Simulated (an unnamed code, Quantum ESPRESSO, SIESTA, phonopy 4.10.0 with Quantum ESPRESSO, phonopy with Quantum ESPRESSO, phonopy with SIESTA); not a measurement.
# LiCdBr3 (Pm-3m): modes at Γ in several programs

Aim: the zone-centre modes of LiCdBr3 (Pm-3m) from the forces on displaced atoms, in more than one program.

Calculated with Quantum ESPRESSO 7.5; DFT LDA, scalar-relativistic, plane waves, JTH PAW pseudopotentials (first level).

The structure was built from a prototype and need not be the compound's stable phase.

### 1. Set-up

Symmetry: Pm-3m, No. 221, cubic system. The conventional cell has a = 5.704 Å, b = 5.704 Å, c = 5.704 Å, α = 90.00°, β = 90.00°, γ = 90.00°. Li has 12 Br at 4.03 Å nearest. Nearest to Cd lie 6 Br at 2.85 Å. Nearest to Br lie 2 Cd at 2.85 Å. Farther neighbours and most contacts between anions are not listed.

As a file:

```cif
data_structure
_symmetry_space_group_name_H-M 'Pm-3m'
_symmetry_Int_Tables_number 221
_cell_length_a 5.7036
_cell_length_b 5.7036
_cell_length_c 5.7036
_cell_angle_alpha 90.000
_cell_angle_beta 90.000
_cell_angle_gamma 90.000
_cell_volume 185.54
loop_
_atom_site_label
_atom_site_type_symbol
_atom_site_symmetry_multiplicity
_atom_site_Wyckoff_symbol
_atom_site_fract_x
_atom_site_fract_y
_atom_site_fract_z
_atom_site_occupancy
Li1 Li 1 a 0.00000 0.00000 0.00000 1
Cd1 Cd 1 b 0.50000 0.50000 0.50000 1
Br1 Br 3 c 0.50000 0.50000 0.00000 1
```

### 2. A first look

A cheap run with smearing and empty bands tells whether the crystal has a gap, which sets the smearing width and the k meshes later on.

This step: DFT LDA, scalar-relativistic, plane waves, PAW; PAW set soft_1 (unnamed code).

input.yaml

```yaml
crystal:
  lattice:
    - [5.7036, 0.0, 0.0]
    - [0.0, 5.7036, 0.0]
    - [0.0, 0.0, 5.7036]
  atoms:
    - { symbol: Li, position: [0.0, 0.0, 0.0] }
    - { symbol: Cd, position: [0.5, 0.5, 0.5] }
    - { symbol: Br, position: [0.5, 0.5, 0.0] }
    - { symbol: Br, position: [0.5, 0.0, 0.5] }
    - { symbol: Br, position: [0.0, 0.5, 0.5] }
kpoints:
  mp_grid: { grid: [4, 4, 4] }
hamiltonian:
  xc: lda
  pseudopotentials: { kind: paw, paw: { folder: soft_1 }, xc_functional: pbe }
scf:
  occupations: { method: gaussian, width: 0.1 }
output:
  forces: true
  stress: true
  eigenvalues: true
```

Run with:

```console
dft run input.yaml --threads 4 --pin off --max-ram 9216MiB --backend cpu --events-out ev --progress --plain --runs-dir out
```

Numbers of over 12 decimals in the logs are rounded to 6 here.

The log of the run:

```text
Engine: dft, aarch64-unknown-linux-gnu
Pseudopotentials: kind: paw
Pseudopotential: Li, paw, valence charge 3, recommended cutoff 420 eV (normal), soft_1/Li.paw
Pseudopotential: Cd, paw, valence charge 20, recommended cutoff 420 eV (normal), soft_1/Cd.paw
Pseudopotential: Br, paw, valence charge 7, recommended cutoff 420 eV (normal), soft_1/Br.paw
Functional definition: SPW92
  exchange = slater_x
  correlation = pw_c
Crystal: 5 atoms, lattice volume = 185.544 Å³
Basis set: ecut = 420 eV, 3695 PW (Γ)
Bands: 27, of which v1, the nominal top of the filled ones, is band 22 counted from 1 (21 counted from 0)
Symmetry: 48 space group operations
Space group: Pm-3m (ITA 221), of the structure as read, at distance tolerance 5.7e-5 Å
k-points: 10 of 64
Non-local potential: Li, projectors of the file, l = 0: 3, l = 1: 2, l = 2: 1
Non-local potential: Cd, projectors of the file, l = 0: 3, l = 1: 2, l = 2: 2, l = 3: 1
[...]
--- Forces (eV/Å), atoms counted from 1 ---
  atom   1  Li    -0.00000000    -0.00000000    -0.00000000
  atom   2  Cd     0.00000000     0.00000000    -0.00000000
  atom   3  Br     0.00000000     0.00000000     0.00000000
  atom   4  Br    -0.00000000    -0.00000000    -0.00000000
  atom   5  Br    -0.00000000     0.00000000     0.00000000
  max |Σ_I F_I| component: 1.58e-29 eV/Å
--- Stress (GPa, compression-positive) ---
       -4.266235       0.000000       0.000000
        0.000000      -4.266235       0.000000
        0.000000       0.000000      -4.266235
  P = ⅓ Tr σ = -4.2662 GPa (-42.662 kbar)
--- Band table (eV; the first three rows and the last of 10) ---
  k-point 0: bands = [... 18 lower, 0.1755, 0.2712, 0.2712, 0.2712, 0.9730, 3.7924, 7.7118, 7.7118, ... 1 higher]
  k-point 1: bands = [... 18 lower, 0.0884, 0.1090, 0.2464, 0.2464, 2.2842, 4.2591, 6.5651, 7.3630, ... 1 higher]
  k-point 2: bands = [... 18 lower, -0.0384, 0.0454, 0.2493, 0.2493, 3.6785, 5.1603, 5.5090, 7.1251, ... 1 higher]
  k-point 9: bands = [... 18 lower, 0.5540, 0.7304, 0.7304, 0.7304, 4.5568, 5.7947, 5.7947, 5.7947, ... 1 higher]
[key lines of the parts left out:]
SCF converged after 9 iterations
Free energy (F): -16404.560068 eV
Fermi energy:    0.890869 eV
```

Wall time 0.87 s (4 threads of Arm Neoverse V2, shared host); peak memory 0.43 GiB.

Numbers from this step:

```
pressure          : -4.266 GPa
volume per atom   : 37.11 Å³
gap on the k-mesh : 0.2426 eV
```

A gap of 0.24 eV on this mesh is too small to trust, so smearing is kept; the start stands at -4.3 GPa.

### 3. The level's own cell, Quantum ESPRESSO LDA

A level has its own equilibrium cell, which is sought here; levels that aren't relaxed below take the first one's cell. Plane waves with JTH PAW potentials: the basis doesn't move with the atoms and converges with the cutoff.

This step: DFT LDA, scalar-relativistic, plane waves, JTH PAW pseudopotentials (Quantum ESPRESSO 7.5).

relax.py

```python
import os
import numpy as np
from ase.io import read, write
from ase.calculators.espresso import Espresso, EspressoProfile
from ase.constraints import FixSymmetry
from ase.optimize import BFGS
from ase.filters import FrechetCellFilter

def calculator(label):
    return Espresso(profile=EspressoProfile(command='mpirun -n 4 pw.x -nk 4', pseudo_dir=os.path.abspath('pseudo')), directory=label,
                    pseudopotentials={'Li': 'Li.upf', 'Cd': 'Cd.upf', 'Br': 'Br.upf'}, kpts=(6, 6, 6),
                    input_data=dict(ecutwfc=68.0, ecutrho=340.0, occupations='smearing', smearing='fd', degauss=0.00735, conv_thr=1e-10,
                                    mixing_beta=0.7, electron_maxstep=200, tprnfor=True, tstress=True))

atoms = read('POSCAR')
atoms.set_constraint(FixSymmetry(atoms, symprec=1e-3))
atoms.calc = calculator('relax')
opt = BFGS(FrechetCellFilter(atoms), trajectory='relax.traj')
if not opt.run(fmax=0.002, steps=80):
    raise RuntimeError('relaxation not converged')
print('cell', atoms.cell.cellpar().round(4), 'volume per atom', round(atoms.get_volume() / len(atoms), 4))
```

POSCAR

```
Li Cd Br
 1.0000000000000000
     5.7035999999999998    0.0000000000000000    0.0000000000000000
     0.0000000000000000    5.7035999999999998    0.0000000000000000
     0.0000000000000000    0.0000000000000000    5.7035999999999998
 Li  Cd  Br 
   1   1   3
Direct
  0.0000000000000000  0.0000000000000000  0.0000000000000000
  0.5000000000000000  0.5000000000000000  0.5000000000000000
  0.5000000000000000  0.5000000000000000  0.0000000000000000
  0.5000000000000000  0.0000000000000000  0.5000000000000000
  0.0000000000000000  0.5000000000000000  0.5000000000000000
```

Run with:

```console
python relax.py
```

The log of the run:

```text
[clock times left out]
Step          Energy          fmax
BFGS:    0   -13331.913595        0.984946
BFGS:    1   -13331.954545        0.956530
BFGS:    2   -13332.386549        0.450971
BFGS:    3   -13332.464238        0.193711
BFGS:    4   -13332.477881        0.021909
BFGS:    5   -13332.478056        0.000748
cell [ 5.324  5.324  5.324 90.    90.    90.   ] volume per atom 30.1826
```

Relaxation path:

```
step  energy less that of the first step (eV)  volume (Å³)
   1                                   0.0000       185.54
   2                                  -0.0410       183.98
   3                                  -0.4730       163.18
   4                                  -0.5506       146.61
   5                                  -0.5643       151.41
   6                                  -0.5645       150.91
```

```
conventional cell, symmetrised  before  after   change
                         a (Å)   5.704  5.324   -6.7 %
                         b (Å)   5.704  5.324   -6.7 %
                         c (Å)   5.704  5.324   -6.7 %
              volume (Å³/atom)   37.11  30.18  -18.7 %
```

The relaxed structure:

```
CELL_PARAMETERS angstrom
5.32405 0.00000 0.00000
0.00000 5.32405 0.00000
0.00000 0.00000 5.32405
ATOMIC_POSITIONS crystal
Li 0.00000 0.00000 0.00000
Cd 0.50000 0.50000 0.50000
Br 0.50000 0.50000 0.00000
Br 0.50000 0.00000 0.50000
Br 0.00000 0.50000 0.50000
```

Numbers from this step:

| Item | Value |
| --- | --- |
| volume per atom | 30.18 Å³ |

The cutoff is raised for this step, since the stress converges more slowly than the forces and a low one would shrink the cell.

### 4. Forces on displaced atoms, Quantum ESPRESSO LDA (own cell)

At the zone centre all cells move alike, so single atoms of the unit cell are moved, by 0.01 Å along the few directions that symmetry leaves unlike.

forces.py

```python
import os
import numpy as np
from ase.io import read, write
from ase.calculators.espresso import Espresso, EspressoProfile
from glob import glob

def calculator(label):
    return Espresso(profile=EspressoProfile(command='mpirun -n 4 pw.x -nk 4', pseudo_dir=os.path.abspath('pseudo')), directory=label,
                    pseudopotentials={'Li': 'Li.upf', 'Cd': 'Cd.upf', 'Br': 'Br.upf'}, kpts=(6, 6, 6),
                    input_data=dict(ecutwfc=50.0, ecutrho=250.0, occupations='smearing', smearing='fd', degauss=0.00735, conv_thr=1e-10,
                                    mixing_beta=0.7, electron_maxstep=200, tprnfor=True, tstress=False))

forces = []
for name in sorted(glob('POSCAR-*')):
    atoms = read(name, format='vasp')
    atoms.calc = calculator(name.replace('POSCAR', 'disp'))
    forces.append(atoms.get_forces())
    print(name, 'energy', round(atoms.get_potential_energy(), 6), 'eV  largest force', round(float(abs(forces[-1]).max()), 5), 'eV/A', flush=True)
np.save('forces.npy', np.array(forces))
```

POSCAR

```
Li Cd Br
 1.0000000000000000
     5.3240498999999994    0.0000000000000000    0.0000000000000000
     0.0000000000000000    5.3240498999999994    0.0000000000000000
     0.0000000000000000    0.0000000000000000    5.3240498999999994
 Li  Cd  Br 
   1   1   3
Direct
  0.0000000000000000  0.0000000000000000  0.0000000000000000
  0.5000000000000000  0.5000000000000000  0.5000000000000000
  0.5000000000000000  0.5000000000000000  0.0000000000000000
  0.5000000000000000  0.0000000000000000  0.5000000000000000
  0.0000000000000000  0.5000000000000000  0.5000000000000000
```

displace.py

```python
import phonopy
from phonopy.interface.calculator import read_crystal_structure, write_supercells_with_displacements

cell, info = read_crystal_structure('POSCAR', interface_mode='vasp')
ph = phonopy.Phonopy(cell, supercell_matrix=[1, 1, 1], primitive_matrix='P')
ph.generate_displacements(distance=0.01)
write_supercells_with_displacements('vasp', ph.supercell, ph.supercells_with_displacements)
ph.save('phonopy_disp.yaml')
print(len(ph.supercells_with_displacements), 'displaced supercells of', len(ph.supercell), 'atoms')
```

Run with:

```console
python displace.py
python forces.py
```

The log of the run:

```text
POSCAR-001 energy -13332.457606 eV  largest force 0.00734 eV/A
POSCAR-002 energy -13332.45736 eV  largest force 0.05441 eV/A
POSCAR-003 energy -13332.457383 eV  largest force 0.0543 eV/A
```

The largest force components lie between 0.0073 and 0.054 eV/Å. The forces are taken at 50 Ry, well under the cutoff of the relaxation, so they carry a larger basis error.

### 5. Force constants by phonopy, Quantum ESPRESSO LDA (own cell)

Forces over shifts give the constants, symmetry fills in the rest, and the drift of the forces is removed so that the acoustic modes vanish at Γ.

phonons.py

```python
import numpy as np
import phonopy

ph = phonopy.load('phonopy_disp.yaml', produce_fc=False, is_nac=False)
f = np.load('forces.npy')
ph.forces = f - f.mean(axis=1, keepdims=True)
ph.produce_force_constants()
ph.symmetrize_force_constants()
ph.run_qpoints([[0, 0, 0]])
print('THz', np.round(ph.qpoints.frequencies[0], 3))
ph.set_irreps([0, 0, 0], degeneracy_tolerance=0.05)
ph.show_irreps()
```

Run with:

```console
python phonons.py
```

The log of the run:

```text
THz [-5.251 -5.251 -5.251 -1.167 -1.167 -1.167 -0.     0.     0.     1.112
  1.112  1.112  5.737  5.737  5.737]

-------------------------------
  Irreducible representations
-------------------------------
q-point: [0. 0. 0.]
Point group: m-3m
Point group at q-point: m-3m

Original rotation matrices:

     1         2         3         4         5         6
 --------  --------  --------  --------  --------  --------
  1  0  0  -1  0  0   0 -1  0   0  1  0  -1  0  0   1  0  0
  0  1  0   0 -1  0   1  0  0  -1  0  0   0 -1  0   0  1  0
  0  0  1   0  0 -1   0  0  1   0  0 -1   0  0  1   0  0 -1

     7         8         9        10        11        12
 --------  --------  --------  --------  --------  --------
  0  1  0   0 -1  0   1  0  0  -1  0  0   0 -1  0   0  1  0
 -1  0  0   1  0  0   0 -1  0   0  1  0  -1  0  0   1  0  0
  0  0  1   0  0 -1   0  0 -1   0  0  1   0  0 -1   0  0  1

    13        14        15        16        17        18
 --------  --------  --------  --------  --------  --------
 -1  0  0   1  0  0   0  1  0   0 -1  0   0  0  1   0  0 -1
  0  1  0   0 -1  0   1  0  0  -1  0  0   1  0  0  -1  0  0
  0  0 -1   0  0  1   0  0 -1   0  0  1   0  1  0   0 -1  0

    19        20        21        22        23        24
 --------  --------  --------  --------  --------  --------
  0  0  1   0  0 -1   0  0  1   0  0 -1   0  0  1   0  0 -1
  0 -1  0   0  1  0  -1  0  0   1  0  0   0  1  0   0 -1  0
  1  0  0  -1  0  0   0 -1  0   0  1  0  -1  0  0   1  0  0

    25        26        27        28        29        30
 --------  --------  --------  --------  --------  --------
  0  0 -1   0  0  1   0  0 -1   0  0  1   0  0 -1   0  0  1
  1  0  0  -1  0  0   0 -1  0   0  1  0  -1  0  0   1  0  0
  0 -1  0   0  1  0  -1  0  0   1  0  0   0  1  0   0 -1  0

    31        32        33        34        35        36
 --------  --------  --------  --------  --------  --------
  0  0 -1   0  0  1   0  1  0   0 -1  0   1  0  0  -1  0  0
[...]
37        38        39        40        41        42
 --------  --------  --------  --------  --------  --------
[...]
43        44        45        46        47        48
 --------  --------  --------  --------  --------  --------
[...]
Transformation matrix:

 1.000  0.000  0.000
 0.000  1.000  0.000
 0.000  0.000  1.000

Rotation matrices after transformation matrix:

     E         i        C4        S4       C4^2       sgh
 --------  --------  --------  --------  --------  --------
[...]
C4        S4       C4^2       sgh       C2        sgd
 --------  --------  --------  --------  --------  --------
[...]
C4^2       sgh       C2        sgd       C3        S6
 --------  --------  --------  --------  --------  --------
[...]
C2        sgd       C3        S6        C4        S4
 --------  --------  --------  --------  --------  --------
[...]
C3        S6        C2        sgd       C3        S6
 --------  --------  --------  --------  --------  --------
[...]
C4        S4        C3        S6        C4        S4
 --------  --------  --------  --------  --------  --------
[...]
0  1  0   0 -1  0   0  0  1   0  0 -1   0  0  1   0  0 -1
  1  0  0  -1  0  0   1  0  0  -1  0  0   0 -1  0   0  1  0

    C3        S6        C2        sgd       C3        S6
 --------  --------  --------  --------  --------  --------
  0 -1  0   0  1  0  -1  0  0   1  0  0   0 -1  0   0  1  0
  0  0  1   0  0 -1   0  0  1   0  0 -1   0  0 -1   0  0  1
 -1  0  0   1  0  0   0  1  0   0 -1  0   1  0  0  -1  0  0

    C2        sgd       C3        S6        C4        S4
 --------  --------  --------  --------  --------  --------
 -1  0  0   1  0  0   0  1  0   0 -1  0   1  0  0  -1  0  0
  0  0 -1   0  0  1   0  0 -1   0  0  1   0  0 -1   0  0  1
  0 -1  0   0  1  0  -1  0  0   1  0  0   0  1  0   0 -1  0

Character table:

  1 (  -5.251): T1u
    ( 3,   0.0) ( 3, 180.0) ( 1,   0.0) ( 1, 180.0) ( 1, 180.0) ( 1,   0.0)
    ( 1,   0.0) ( 1, 180.0) ( 1, 180.0) ( 1,   0.0) ( 1, 180.0) ( 1,   0.0)
    ( 1, 180.0) ( 1,   0.0) ( 1, 180.0) ( 1,   0.0) ( 0,   0.0) ( 0,   0.0)
    ( 1, 180.0) ( 1,   0.0) ( 0,   0.0) ( 0,   0.0) ( 1,   0.0) ( 1, 180.0)
    ( 0,   0.0) ( 0,   0.0) ( 1, 180.0) ( 1,   0.0) ( 0,   0.0) ( 0,   0.0)
    ( 1,   0.0) ( 1, 180.0) ( 0,   0.0) ( 0,   0.0) ( 1,   0.0) ( 1, 180.0)
    ( 0,   0.0) ( 0,   0.0) ( 1, 180.0) ( 1,   0.0) ( 0,   0.0) ( 0,   0.0)
    ( 1, 180.0) ( 1,   0.0) ( 0,   0.0) ( 0,   0.0) ( 1,   0.0) ( 1, 180.0)

  4 (  -1.167): T2u
    ( 3,   0.0) ( 3, 180.0) ( 1, 180.0) ( 1,   0.0) ( 1, 180.0) ( 1,   0.0)
    ( 1, 180.0) ( 1,   0.0) ( 1, 180.0) ( 1,   0.0) ( 1,   0.0) ( 1, 180.0)
    ( 1, 180.0) ( 1,   0.0) ( 1,   0.0) ( 1, 180.0) ( 0,   0.0) ( 0,   0.0)
    ( 1,   0.0) ( 1, 180.0) ( 0,   0.0) ( 0,   0.0) ( 1, 180.0) ( 1,   0.0)
    ( 0,   0.0) ( 0,   0.0) ( 1,   0.0) ( 1, 180.0) ( 0,   0.0) ( 0,   0.0)
    ( 1, 180.0) ( 1,   0.0) ( 0,   0.0) ( 0,   0.0) ( 1, 180.0) ( 1,   0.0)
    ( 0,   0.0) ( 0,   0.0) ( 1,   0.0) ( 1, 180.0) ( 0,   0.0) ( 0,   0.0)
    ( 1,   0.0) ( 1, 180.0) ( 0,   0.0) ( 0,   0.0) ( 1, 180.0) ( 1,   0.0)

  7 (   0.000): T1u
[...]
10 (   1.112): T1u
[...]
13 (   5.737): T1u
    ( 3,   0.0) ( 3, 180.0) ( 1,   0.0) ( 1, 180.0) ( 1, 180.0) ( 1,   0.0)
    ( 1,   0.0) ( 1, 180.0) ( 1, 180.0) ( 1,   0.0) ( 1, 180.0) ( 1,   0.0)
    ( 1, 180.0) ( 1,   0.0) ( 1, 180.0) ( 1,   0.0) ( 0,   0.0) ( 0,   0.0)
    ( 1, 180.0) ( 1,   0.0) ( 0,   0.0) ( 0,   0.0) ( 1,   0.0) ( 1, 180.0)
    ( 0,   0.0) ( 0,   0.0) ( 1, 180.0) ( 1,   0.0) ( 0,   0.0) ( 0,   0.0)
    ( 1,   0.0) ( 1, 180.0) ( 0,   0.0) ( 0,   0.0) ( 1,   0.0) ( 1, 180.0)
    ( 0,   0.0) ( 0,   0.0) ( 1, 180.0) ( 1,   0.0) ( 0,   0.0) ( 0,   0.0)
    ( 1, 180.0) ( 1,   0.0) ( 0,   0.0) ( 0,   0.0) ( 1,   0.0) ( 1, 180.0)
```

Worked out from the results:

| Quantity | Value |
| --- | --- |
| highest optical zone-centre mode (no LO-TO term) | 191.4 cm⁻¹ |
| lowest optical zone-centre mode | -175.2 cm⁻¹ |

No LO-TO term; unit eigenvectors of the mass-weighted matrix. The modes at Γ (shares of kinetic energy by element, %) (negative means imaginary):

```
mode  frequency (cm⁻¹)  symmetry  Li %  Cd %  Br %
   1            -175.2       T1u    94     0     6
   2            -175.2       T1u    94     0     6
   3            -175.2       T1u    94     0     6
   4             -38.9       T2u     0     0   100
   5             -38.9       T2u     0     0   100
   6             -38.9       T2u     0     0   100
   7               0.0       T1u     2    31    67
   8               0.0       T1u     2    31    67
   9               0.0       T1u     2    31    67
  10              37.1       T1u     4    42    54
  11              37.1       T1u     4    42    54
  12              37.1       T1u     4    42    54
  13             191.4       T1u     0    26    74
  14             191.4       T1u     0    26    74
  15             191.4       T1u     0    26    74
```

Displacements in mode 1 (-175.2 cm⁻¹), the largest set to 1:
```
Li1  0.00  1.00 -0.79
Cd2  0.00  0.01 -0.01
Br3  0.00 -0.05  0.00
Br4  0.00  0.00  0.04
Br5  0.00 -0.05  0.04
```

Displacements in mode 15 (191.4 cm⁻¹), the largest set to 1:
```
Li1  0.00 -0.08 -0.01
Cd2  0.00 -0.51 -0.05
Br3  0.00 -0.14  0.10
Br4  0.00  1.00 -0.01
Br5  0.00 -0.14 -0.01
```

The lowest optical mode at Γ is imaginary, 175i cm⁻¹.

(Part 1 of 2 ends here.)

[Host names and launcher messages were left out of these logs when they were recorded.]

[Logs are printed without paths, hosts, clocks, repeated set-up lines and the standing remarks that a program may print on its own settings, such as how far it seeks lower states.]

[Hosts, paths, dates, database ids (printed as entryN), source tags and the programs' standing remarks are cut or masked in the printed files.]
